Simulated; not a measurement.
# Calculated records

```cif
data_scbi2s4f
_symmetry_space_group_name_H-M 'P4/mmm'
_symmetry_Int_Tables_number 123
_cell_length_a 4.4858
_cell_length_b 4.4858
_cell_length_c 9.2833
_cell_angle_alpha 90.000
_cell_angle_beta 90.000
_cell_angle_gamma 90.000
_cell_volume 186.80
loop_
_atom_site_label
_atom_site_type_symbol
_atom_site_symmetry_multiplicity
_atom_site_Wyckoff_symbol
_atom_site_fract_x
_atom_site_fract_y
_atom_site_fract_z
_atom_site_occupancy
Bi1 Bi 2 h 0.50000 0.50000 0.31757 1
Sc1 Sc 1 a 0.00000 0.00000 0.00000 1
S1 S 4 i 0.00000 0.50000 0.16521 1
F1 F 1 b 0.00000 0.00000 0.50000 1
_calc_subject 'ScBi2S4F, from a guessed structure to a relaxed one'
_calc_method 'DFT, PBEsol, plane-wave PAW, files of the set soft_1, scalar-relativistic, no spin, cell and ions relaxed at zero pressure; PAW set soft_1 (and 1 further level or step)'
_calc_program 'unnamed code'
_calc_settings_of_one_run 'cutoff 420 eV, 7×7×3 k-mesh, Fermi-Dirac occupations, smearing width 0.05 eV, PAW set soft 1'
_calc_cost '2 runs, 34 s in all on 4 threads of Arm Neoverse V2, shared host (the runs of this entry)'
_calc_notes 'Bands cross the Fermi level, so it is a metal or semimetal at this level. Spin-orbit coupling is left out, which can matter for elements this heavy.'
_calc_space_group_relaxed 'P4/mmm'
_calc_conventional_cell 'a = 4.486, b = 4.486, c = 9.283 Å; α = 90.0°, β = 90.0°, γ = 90.0°'
_calc_volume_per_atom '23.35 Å³ (guess 20.35)'
```

[Logs are printed without paths, hosts, clocks, repeated set-up lines and the standing remarks that a program may print on its own settings, such as how far it seeks lower states.]

[Hosts, paths, dates, database ids (printed as entryN), source tags and the programs' standing remarks are cut or masked in the printed files.]
